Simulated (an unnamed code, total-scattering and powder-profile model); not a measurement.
## Cell from a noisy scan: Cs2NiCl4

Simulated profile: kinematic lines, pseudo-Voigt shape with a Gaussian part from the instrument and a Lorentzian part 0.9λ/(D cos θ) + 4ε tan θ from the sample; no absorption or asymmetry.

Set-up: Cu Kα1 X-rays, λ = 1.5406 Å; 5° to 50° in steps of 0.01°; instrument width H² = U tan²θ + V tan θ + W with U = 0.00965, V = -0.00747, W = 0.00382 deg²; strongest peak 10000 counts, Poisson noise, background 1 % of it at low angle. The phase is pure Cs2NiCl4. The structure is made up (other elements in a known structure type) and was relaxed with DFT (PBE) in that symmetry; it need not be stable. Peaks picked from the smoothed scan:

```
2θ (°)  height  FWHM (°)
10.497    15.7     0.219
18.188     7.6     0.215
21.088    16.1     0.209
23.569   100.0     0.219
24.705    87.6     0.204
26.912     8.8     0.210
31.851    33.8     0.198
32.697    73.6     0.221
35.217    67.7     0.221
36.864     2.8     0.201
39.923     3.0     0.160
40.724    15.8     0.214
41.425    15.4     0.221
42.828    43.7     0.271
48.213    31.4     0.227
```

Picked widths are read at half the prominence, so those of peaks with close neighbours or at the end of the range are artefacts.

Q: What cell do the peaks give, and how far can it be trusted?

On tetragonal axes (1/d² = (h² + k²)/a² + l²/c²) the peaks free of neighbours at other d are 10.497° = 002, 18.188° = 101, 21.088° = 004, 23.569° = 103, 24.705° = 110, 26.912° = 112, 32.697° = 114, 35.217° = 200, 36.864° = 202, 39.923° = 211, 40.724° = 116. Least squares on the picked positions gives a = 5.0916 Å, c = 16.8419 Å, r.m.s. 0.0045° in 2θ. The other picked peaks are weak, overlap or lie at the end of the range, and are left out of the fit.

The simulation used a = 5.0926 Å, c = 16.8404 Å in I4/mmm, with crystallites of 40 nm; 19 lines above 0.2 % of the strongest lie in the range and 15 maxima were picked. The fitted edges miss the true ones by up to 0.0016 Å.

All indices obey h+k+l=2n, so the lattice is body-centred (I). The space group sets no further condition on zones or rows. Absences alone leave I4, I-4, I4/m, I422, I4mm, I-4m2, I-42m and I4/mmm; intensities must choose among them.

Run time: 2.3 min on 4 threads of Arm Neoverse V1, shared host (unnamed code, cell relaxation, PBE, spin-polarised, Cs2NiCl4, 7 atoms, k-mesh 8×8×8, cutoff 420 eV).

[Logs are printed without paths, hosts, clocks, repeated set-up lines and the standing remarks that a program may print on its own settings, such as how far it seeks lower states.]

[A formula made up here can match a known compound.]
